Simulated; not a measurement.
**Magnetic state of 1 ML Cr on Rh(111), fcc site, 2 substrate layers from several starts**

Wanted: the moments of 1 ML Cr on Rh(111), fcc site, 2 substrate layers and the energy of each order that was tried.

Program: an electronic-structure code. Level of theory: r²SCAN; plane-wave spin-polarised DFT, collinear, PAW, self-consistent single point; PAW set soft_1. Results are calculated unless marked as measured.

### 1. Set-up

The cell holds 3 atoms: 2 Rh and 1 Cr. Cell: a = 2.684 Å, b = 2.684 Å, c = 18.307 Å, α = 90.0°, β = 90.0°, γ = 120.0°. pseudomorphic film on the measured substrate lattice, hard-sphere layer spacings, unrelaxed, 14 A of vacuum. Vacuum lies along c.

### 2. Start 1: ferro +

A self-consistent run from these starting moments shows which magnetic state they lead to.

All moments start parallel, the simplest order.

input.yaml reads:

```yaml
crystal:
  lattice:
    - [2.683965, 0.0, 0.0]
    - [-1.341983, 2.324382, 0.0]
    - [0.0, 0.0, 18.30653]
  atoms:
    - { symbol: Rh, position: [0.0, 0.0, 0.382377] }
    - { symbol: Rh, position: [0.666667, 0.333333, 0.502086] }
    - { symbol: Cr, position: [0.333333, 0.666667, 0.617623], spin: 2.5 }
magnetization:
  spin_polarized: true
kpoints:
  mp_grid: { grid: [14, 14, 1] }
hamiltonian:
  xc: r2scan
  pseudopotentials: { kind: paw, paw: { folder: soft_1 } }
scf:
  occupations: { method: fermi_dirac, width: 0.1 }
  lower_state_search: "off"
checkpoint:
  write: ground.run
  compress: false
  write_wavefunctions: false
  write_every: 100000
```

Launch:

```sh
dft run input.yaml --threads 4 --pin off --max-ram 8192MiB --backend cpu --events-out ev --progress --plain --runs-dir out
```

Numbers of over 12 decimals in the logs are rounded to 6 here.

Log:

```text
Warning: the atoms were moved onto the symmetric positions of the space group found under crystal.symmetry.tolerance 1.0e-5 (fractional; no operation is sought that the atoms, as they stand in a round, miss by more than twice it, and no atom is moved by as much as it), and the run uses the moved positions. Before a round's move an operation carried an atom to 2.68e-6 Å from where it should land, the largest such dist [...]
Engine: dft, aarch64-unknown-linux-gnu
Pseudopotentials: kind: paw
Pseudopotential: Rh, paw, valence charge 17, recommended cutoff 500 eV (meta_gga), soft_1/Rh.paw
Pseudopotential: Cr, paw, valence charge 14, recommended cutoff 500 eV (meta_gga), soft_1/Cr.paw
Functional definition: r2SCAN
  parameter k0 = 0.174
  parameter k1 = 0.065
  parameter a1 = 4.9479
  exchange = r2scan_x(k0 = k0, k1 = k1, a1 = a1)
  correlation = r2scan_c
Crystal: 3 atoms, lattice volume = 114.206 Å³
Basis set: ecut = 500 eV, 2887 PW (Γ), exchange–correlation on 80×80×540 points (64 copies of the dense FFT grid, shifted against one another)
Bands: 31, of which v1, the nominal top of the filled ones, is band 24 counted from 1 (23 counted from 0)
Symmetry: 6 space group operations
Space group: P3m1 (ITA 156), of the structure as read, at distance tolerance 4.9e-5 Å
Magnetic group: BNS 156.49 (UNI 1279), of the structure as read, at distance tolerance 4.9e-5 Å
k-points: 24 of 196 (time reversal used)
Non-local potential: Rh, projectors of the file, l = 0: 3, l = 1: 2, l = 2: 2, l = 3: 1
Non-local potential: Cr, projectors of the file, l = 0: 3, l = 1: 2, l = 2: 3, l = 3: 1
PAW form: soft (Blöchl's): semilocal exchange-correlation on the pseudo side does not see the compensation charge
PAW frozen core: Rh, regenerated for the run's functional (the file was generated under x = pbe(κ = 0.804, μ = 0.219515), c = pbe(β = 0.066725))
PAW frozen core: Cr, regenerated for the run's functional (the file was generated under x = pbe(κ = 0.804, μ = 0.219515), c = pbe(β = 0.066725))
PAW one-centre angular grid: Rh, 590 points (default); XC on 160 Gauss nodes
PAW one-centre angular grid: Cr, 590 points (default); XC on 160 Gauss nodes
Initial density: superposition of atomic densities (neutral atoms: chi_scale 0, normalization atom)
Starting moments: Σ|m| = 2.5 μB on 1 of 3 sites
Initial wavefunctions: pseudopotential atomic-orbital guess
Functional: x = r2scan, c = r2scan; τ floored in thin density (d = 2e-4 eV/Å³)
SCF iter   1: F=-16150.446945 eV  HF=-16213.115296 eV  |F-HF|=6.27e1  |Δ(HF+E_count)|=         —  Δρ=9.61e-2 (↑9.61e-2 ↓3.29e-2)  dr2=6.55e1  dr2_τ=1.36e-1  dr2_m=1.34e0  M=1.748 μB ∫|m|=2.109 μB  β_m=0.30  ethr=3.10e-3  ⟨swp⟩=7.9  Hψ=7088  notcnv=0
preconditioner: auto → LDOS  [metal: Δε(μ)=0.005 eV  Ē_g=6.143 eV  σ=0.100 eV  W_gap=0.01  n_scr=12 (ndim 8)  ℏωp=17.0 eV  f_vac=0.562  D(μ)=3.56/eV (n_scr^D=12)]
spin=Collinear: LDOS preconditioning applied to the charge; magnetization (m = ρ↑ − ρ↓) channel mixes plain (no charge-response kernel on spin).
SCF iter   2: F=-16196.225226 eV  HF=-16210.689073 eV  |F-HF|=1.45e1  |Δ(HF+E_count)|=    2.43e0  Δρ=3.47e-2 (↑3.47e-2 ↓2.23e-2)  dr2=1.57e1  dr2_τ=2.69e-2  dr2_m=1.31e-1  M=2.065 μB ∫|m|=2.595 μB  β_m=0.30  ethr=3.10e-3  ⟨swp⟩=2.6  Hψ=3591  notcnv=0  defer=13  κ⁻¹=1.0e0(r=1)
SCF iter   3: F=-16208.795040 eV  HF=-16210.641453 eV  |F-HF|=1.85e0  |Δ(HF+E_count)|=   4.76e-2  Δρ=2.58e-2 (↑2.58e-2 ↓9.54e-3)  dr2=2.20e0  dr2_τ=2.55e-2  dr2_m=1.60e-1  M=2.461 μB ∫|m|=3.070 μB  β_m=1.00  ethr=3.10e-3  ⟨swp⟩=2.5  Hψ=2849  notcnv=0  defer=13  κ⁻¹=1.0e-2(r=2)
SCF iter   4: F=-16210.550873 eV  HF=-16210.741902 eV  |F-HF|=1.91e-1  |Δ(HF+E_count)|=   1.00e-1  Δρ=1.31e-2 (↑1.31e-2 ↓6.08e-3)  dr2=4.67e-1  dr2_τ=3.96e-3  dr2_m=4.11e-2  M=2.495 μB ∫|m|=3.413 μB  β_m=1.00  ethr=3.10e-3  ⟨swp⟩=2.3  Hψ=2197  notcnv=0  defer=2  κ⁻¹=2.1e-4(r=3)
SCF iter   5: F=-16210.715583 eV  HF=-16210.858101 eV  |F-HF|=1.43e-1  |Δ(HF+E_count)|=   1.16e-1  Δρ=9.40e-3 (↑9.40e-3 ↓7.51e-3)  dr2=2.79e-1  dr2_τ=4.14e-3  dr2_m=1.73e-2  M=2.310 μB ∫|m|=3.542 μB  β_m=1.20  ethr=9.72e-4  ⟨swp⟩=3.0  Hψ=3074  notcnv=0  defer=2
Mixer restart at iter 5: flushing history
spin-set hold released at iteration 5 (site moments contracting): the magnetisation degrees of freedom join the quasi-Newton model from the next iteration; the mixer history was flushed
SCF iter   6: F=-16210.964745 eV  HF=-16210.921211 eV  |F-HF|=4.35e-2  |Δ(HF+E_count)|=   6.31e-2  Δρ=6.54e-3 (↑3.04e-3 ↓6.54e-3)  dr2=2.26e-2  dr2_τ=1.79e-3  dr2_m=2.18e-2  M=2.279 μB ∫|m|=3.808 μB  β_m=1.20  ethr=5.80e-4  ⟨swp⟩=2.2  Hψ=2307  notcnv=0  defer=2  κ⁻¹=1.0e0(r=1)
SCF iter   7: F=-16210.985500 eV  HF=-16210.921218 eV  |F-HF|=6.43e-2  |Δ(HF+E_count)|=   7.27e-6  Δρ=3.42e-3 (↑3.42e-3 ↓2.31e-3)  dr2=2.18e-2  dr2_τ=7.16e-4  dr2_m=7.44e-3  M=2.244 μB ∫|m|=4.047 μB  β_m=1.20  ethr=4.72e-5  ⟨swp⟩=2.1  Hψ=2876  notcnv=0  defer=3  κ⁻¹=1.3e-1(r=2)
SCF iter   8: F=-16210.987454 eV  HF=-16210.944269 eV  |F-HF|=4.32e-2  |Δ(HF+E_count)|=   2.31e-2  Δρ=3.42e-3 (↑3.42e-3 ↓2.10e-3)  dr2=2.72e-2  dr2_τ=5.90e-4  dr2_m=6.95e-3  M=2.211 μB ∫|m|=4.148 μB  β_m=1.20  ethr=4.53e-5  ⟨swp⟩=1.1  Hψ=1792  notcnv=0  defer=4  κ⁻¹=1.3e-3(r=3)
SCF iter   9: F=-16210.976432 eV  HF=-16210.922162 eV  |F-HF|=5.43e-2  |Δ(HF+E_count)|=   2.21e-2  Δρ=3.66e-3 (↑3.66e-3 ↓2.12e-3)  dr2=3.10e-2  dr2_τ=6.52e-4  dr2_m=7.56e-3  M=2.248 μB ∫|m|=4.045 μB  β_m=1.20  ethr=4.53e-5  ⟨swp⟩=1.0  Hψ=1693  notcnv=0  defer=4  κ⁻¹=2.1e-4(r=4)
[...]
SCF iter  16: F=-16211.052378 eV  HF=-16211.052285 eV  |F-HF|=9.25e-5  |Δ(HF+E_count)|=   5.18e-4  Δρ=1.25e-4 (↑1.21e-4 ↓1.25e-4)  dr2=2.22e-5  dr2_τ=1.19e-6  dr2_m=1.17e-5  M=2.000 μB ∫|m|=5.141 μB  β_m=1.20  ethr=2.26e-6  ⟨swp⟩=2.1  Hψ=2258  notcnv=0  defer=7  κ⁻¹=3.9e-5(r=8)
SCF iter  17: F=-16211.052414 eV  HF=-16211.052383 eV  |F-HF|=3.12e-5  |Δ(HF+E_count)|=   9.75e-5  Δρ=7.76e-5 (↑7.76e-5 ↓6.09e-5)  dr2=1.15e-5  dr2_τ=2.33e-7  dr2_m=2.21e-6  M=2.010 μB ∫|m|=5.127 μB  β_m=1.20  ethr=4.62e-8  ⟨swp⟩=3.0  Hψ=3104  notcnv=0  defer=8  κ⁻¹=2.0e-5(r=8)
SCF iter  18: F=-16211.052421 eV  HF=-16211.052406 eV  |F-HF|=1.51e-5  |Δ(HF+E_count)|=   2.32e-5  Δρ=5.85e-5 (↑5.85e-5 ↓5.10e-5)  dr2=1.11e-5  dr2_τ=1.66e-7  dr2_m=1.21e-6  M=2.013 μB ∫|m|=5.127 μB  β_m=1.20  ethr=2.40e-8  ⟨swp⟩=2.1  Hψ=2153  notcnv=0  defer=8  κ⁻¹=1.4e-5(r=8)
SCF iter  19: F=-16211.052434 eV  HF=-16211.052426 eV  |F-HF|=7.64e-6  |Δ(HF+E_count)|=   2.03e-5  Δρ=3.83e-5 (↑3.83e-5 ↓3.82e-5)  dr2=3.76e-6  dr2_τ=5.26e-8  dr2_m=4.69e-7  M=2.019 μB ∫|m|=5.127 μB  β_m=1.20  ethr=2.32e-8  ⟨swp⟩=2.1  Hψ=2452  notcnv=0  defer=8  κ⁻¹=5.0e-6(r=8)
SCF iter  20: F=-16211.052439 eV  HF=-16211.052434 eV  |F-HF|=4.75e-6  |Δ(HF+E_count)|=   7.51e-6  Δρ=2.12e-5 (↑2.12e-5 ↓2.07e-5)  dr2=1.17e-6  dr2_τ=1.66e-8  dr2_m=1.22e-7  M=2.022 μB ∫|m|=5.132 μB  β_m=1.20  ethr=7.83e-9  ⟨swp⟩=3.0  Hψ=2944  notcnv=0  defer=8  κ⁻¹=2.2e-6(r=8)
SCF iter  21: F=-16211.052439 eV  HF=-16211.052438 eV  |F-HF|=1.53e-6  |Δ(HF+E_count)|=   4.08e-6  Δρ=1.75e-5 (↑1.75e-5 ↓1.41e-5)  dr2=1.00e-6  dr2_τ=1.37e-8  dr2_m=1.03e-7  M=2.024 μB ∫|m|=5.131 μB  β_m=1.20  ethr=2.44e-9  ⟨swp⟩=2.6  Hψ=2607  notcnv=0  defer=8  κ⁻¹=9.1e-6(r=8)
SCF iter  22: F=-16211.052440 eV  HF=-16211.052440 eV  |F-HF|=2.90e-7  |Δ(HF+E_count)|=   2.59e-6  Δρ=8.38e-6 (↑8.38e-6 ↓7.23e-6)  dr2=6.54e-7  dr2_τ=2.47e-9  dr2_m=1.37e-8  M=2.025 μB ∫|m|=5.129 μB  β_m=1.20  ethr=2.09e-9  ⟨swp⟩=2.1  Hψ=2716  notcnv=0  defer=8  κ⁻¹=7.1e-6(r=8)
SCF iter  23: F=-16211.052440 eV  HF=-16211.052441 eV  |F-HF|=2.08e-7  |Δ(HF+E_count)|=   7.50e-8  Δρ=7.79e-6 (↑7.79e-6 ↓5.75e-6)  dr2=5.30e-7  dr2_τ=2.53e-9  dr2_m=1.41e-8  M=2.025 μB ∫|m|=5.129 μB  β_m=1.20  ethr=1.36e-9  ⟨swp⟩=2.2  Hψ=2097  notcnv=0  defer=8  κ⁻¹=6.6e-6(r=8)
SCF iter  24: F=-16211.052441 eV  HF=-16211.052441 eV  |F-HF|=2.68e-7  |Δ(HF+E_count)|=   1.07e-8  Δρ=5.12e-6 (↑5.12e-6 ↓4.74e-6)  dr2=7.59e-8  dr2_τ=1.73e-9  dr2_m=1.15e-8  M=2.025 μB ∫|m|=5.129 μB  β_m=1.20  ethr=2.08e-10  ⟨swp⟩=1.8  Hψ=4361  notcnv=0  κ⁻¹=1.6e-4(r=8)
SCF iter  25: F=-16211.052441 eV  HF=-16211.052441 eV  |F-HF|=1.90e-8  |Δ(HF+E_count)|=   3.76e-7  Δρ=1.15e-6 (↑1.07e-6 ↓1.15e-6)  dr2=7.37e-9  dr2_τ=7.82e-11  dr2_m=2.64e-10  M=2.026 μB ∫|m|=5.128 μB  ethr=1.58e-10  ⟨swp⟩=3.0  Hψ=3347  notcnv=0
SCF 1 converged in 25 iterations: F = -16211.052441 eV  dr2 = 7.37e-9
  greatest PAW one-centre occupation: 1.001 electrons in one spin orbital (limit 2), on the Rh atom at site 1 (counted from 0), in its partial waves of l = 0
this state was not tested for a lower state beside it, because the mixer in use, unlike msr1, does not test its closes by its own steps (another_mixer; see scf.mixing.algorithm and scf.lower_state_search)
SCF converged after 25 iterations
Magnetization: 2.0261 μB (25.0130 up, 22.9870 down)
Absolute magnetization: 5.1286 μB (∫|ρ↑−ρ↓|, with the PAW one-centre terms)
Spin contamination: 1.4497 ħ² per cell (⟨S²⟩ above its minimum at these occupations)
Per-site moments (μB) at R_I (Å): [(-0.950210, 1.107136), (-0.524106, 1.081568), (3.081105, 1.081568)]
Free energy (F): -16211.052441 eV
Harris-Foulkes:  -16211.052441 eV  (|F-HF|=1.90e-8)
Internal energy: -16210.918149 eV  (E = F + TS)
E sigma→0 (E₀):  -16210.985295 eV
Entropy (-TS):   -0.134292 eV (-44.764 meV/atom)
Fermi energy:    4.388907 eV
--- Per-component energies (eV) ---
  E_band       = -1165.830669
  E_kinetic    = 1374.923346
  E_local      = -49466.134994  (includes V_loc(G=0)·N_el)
  E_nonlocal   = 649.532649
  E_hartree    = 23917.914797
  E_xc         = -498.503912
  E_vxc        = -727.173019  (∫ρ·V_xc dr)
  E_paw        = -8479.180322  (= ΣΔE_a)
  E_vpaw       = -883.869209  (= ΣTr[D̂ρ^β])
  E_aug_tail   = 0.000172  (compensation charges beyond the density's cutoff)
  E_vtau       = 51.057995  (kinetic-family band-sum trace: ∫τ·v_τ [+ j·A + Jᵃ·Aᵃ] dr)
  E_ewald      = 16291.542355
  E_core_change = -1.012238  (= ΣΔE_core)
  E_smearing   = -0.134292  (= −TS)
  E_closure    = 0.000000  (closes the sum)
  Σ components = -16211.052441   (vs F -16211.052441, Δ=0.00e0)
```

It took 26 s on 4 threads of Arm Neoverse V1, shared host; peak memory 0.64 GiB.

Reading the cycles: dr2 is the Hartree energy of the density residual (eV), the measure of convergence; HF is the Harris–Foulkes estimate of the energy, which meets the free energy F at convergence.

Site moment by atom:

| atom | site moment (μB) |
| --- | --- |
| Rh1 | -0.95 |
| Rh2 | -0.52 |
| Cr3 | 3.08 |

The run ends ferrimagnetic, with moments up to 3.08 μB.

### 3. Run 2 (antiferro q=(0,1/2,0) +−)

Wavevectors q are in fractions of the reciprocal vectors of the first cell as typed.

Opposed moments come next; the k mesh has the same density, so that energies compare.

The cell is doubled to 6 atoms to hold this order.

input.yaml, the sections that differ from step 2:

```yaml
crystal:
  lattice:
    - [2.683965, 0.0, 0.0]
    - [-2.683966, 4.648764, 0.0]
    - [0.0, 0.0, 18.30653]
  atoms:
    - { symbol: Rh, position: [0.0, 0.0, 0.382377] }
    - { symbol: Rh, position: [0.0, 0.5, 0.382377] }
    - { symbol: Rh, position: [0.666667, 0.1666665, 0.502086] }
    - { symbol: Rh, position: [0.666667, 0.6666665, 0.502086] }
    - { symbol: Cr, position: [0.333333, 0.3333335, 0.617623], spin: 2.5 }
    - { symbol: Cr, position: [0.333333, 0.8333335, 0.617623], spin: -2.5 }
kpoints:
  mp_grid: { grid: [14, 7, 1] }
# magnetization, hamiltonian, scf, checkpoint: as in step 2
```

Log:

```text
[...]
Crystal: 6 atoms, lattice volume = 228.413 Å³
Basis set: ecut = 500 eV, 5791 PW (Γ), exchange–correlation on 80×160×540 points (64 copies of the dense FFT grid, shifted against one another)
Bands: 61, of which v1, the nominal top of the filled ones, is band 48 counted from 1 (47 counted from 0)
Symmetry: 2 space group operations
[...]
k-points: 32 of 98 (time reversal used)
[...]
Starting moments: Σ|m| = 5 μB on 2 of 6 sites
Starting magnetic order: antiferromagnet; a translation exchanges its spin sublattices: spin-degenerate at every k-point
[...]
SCF iter   1: F=-32323.250963 eV  HF=-32426.241397 eV  |F-HF|=1.03e2  |Δ(HF+E_count)|=         —  Δρ=6.53e-2 (↑6.53e-2 ↓6.53e-2)  dr2=1.08e2  dr2_τ=2.18e-1  dr2_m=2.02e0  M=0.000 μB ∫|m|=3.950 μB  β_m=0.30  ethr=3.10e-3  ⟨swp⟩=8.0  Hψ=8621  notcnv=0  defer=8
[...]
SCF iter  23: F=-32422.983419 eV  HF=-32422.983419 eV  |F-HF|=9.98e-8  |Δ(HF+E_count)|=   3.19e-7  Δρ=3.96e-6 (↑3.96e-6 ↓3.96e-6)  dr2=1.72e-8  dr2_τ=5.38e-10  dr2_m=2.76e-8  M=0.000 μB ∫|m|=8.092 μB  ethr=7.78e-11  ⟨swp⟩=1.0  Hψ=6453  notcnv=0
SCF 1 converged in 23 iterations: F = -32422.983419 eV  dr2 = 1.72e-8
[...]
SCF converged after 23 iterations
Magnetization: 0.0000 μB (48.0000 up, 48.0000 down)
Absolute magnetization: 8.1328 μB (∫|ρ↑−ρ↓|, with the PAW one-centre terms)
[...]
Per-site moments (μB) at R_I (Å): [(-0.159015, 1.107136), (0.159015, 1.107136), (-0.076106, 1.081567), (0.076106, 1.081567), (3.271259, 1.081567), (-3.271259, 1.081567)]
Free energy (F): -32422.983419 eV
[...]
Internal energy: -32422.682394 eV  (E = F + TS)
E sigma→0 (E₀):  -32422.832906 eV
Entropy (-TS):   -0.301025 eV (-50.171 meV/atom)
Fermi energy:    4.125894 eV
[...]
```

It took 60 s on 4 threads; peak memory 1.4 GiB.

Site moment by atom:

| atom | site moment (μB) |
| --- | --- |
| Rh1 | -0.16 |
| Rh2 | 0.16 |
| Rh3 | -0.08 |
| Rh4 | 0.08 |
| Cr5 | 3.27 |
| Cr6 | -3.27 |

The run ends antiferromagnetic, with moments up to 3.27 μB, 146 meV an atom below the first run in free energy.

### 4. The states side by side

Lowest of the starts tried; no proof of the ground state. Ranking, by row:

| typed order | final state | order kept | energy over the lowest (meV an atom) | energy (meV a magnetic atom) | largest moment (μB) | net moment (μB a cell) | atoms |
| --- | --- | --- | --- | --- | --- | --- | --- |
| antiferro q=(0,1/2,0) +- | antiferromagnetic | yes | 0 | 0 | 3.271 | 0 | 6 |
| ferro + | ferrimagnetic | yes | 146.4 | 439.3 | 3.081 | 2.026 | 3 |

### 5. Outcome

| Quantity | Value |
| --- | --- |
| lowest state found | antiferromagnetic (typed antiferro q=(0,1/2,0) +−) |
| largest site moment in that state | 3.27 μB |
| net moment a cell in that state | 0 μB |
| next state | ferrimagnetic, 439 meV a magnetic atom higher |

In words: Of the runs that finished, the antiferromagnetic state from the start «antiferro q=(0,1/2,0) +−» lies lowest, with moments up to 3.27 μB, 439 meV a magnetic atom below the next, a ferrimagnetic state. The moments on Cr change by no more than 6 % between the orders, so they keep their size.

To bear in mind: Only free energies at a smearing of 0.1 eV are compared; with states at the Fermi level the differences shift at zero width. Only 2 distinct end states were reached, which is no proof of the ground state: further patterns and wavevectors are not in the ranking. The program's own search for lower states was off in the run that this rests on.

[Logs and program files are shortened in this print: banners, set-up blocks, solver, clock and traceback lines can be left out without a mark of their own.]

[Logs are printed without paths, hosts, clocks, repeated set-up lines and the standing remarks that a program may print on its own settings, such as how far it seeks lower states.]

[Hosts, paths, dates, database ids (printed as entryN), source tags and the programs' standing remarks are cut or masked in the printed files.]

[Where a cell is said to come from a database of computed structures, the database is the Materials Project.]
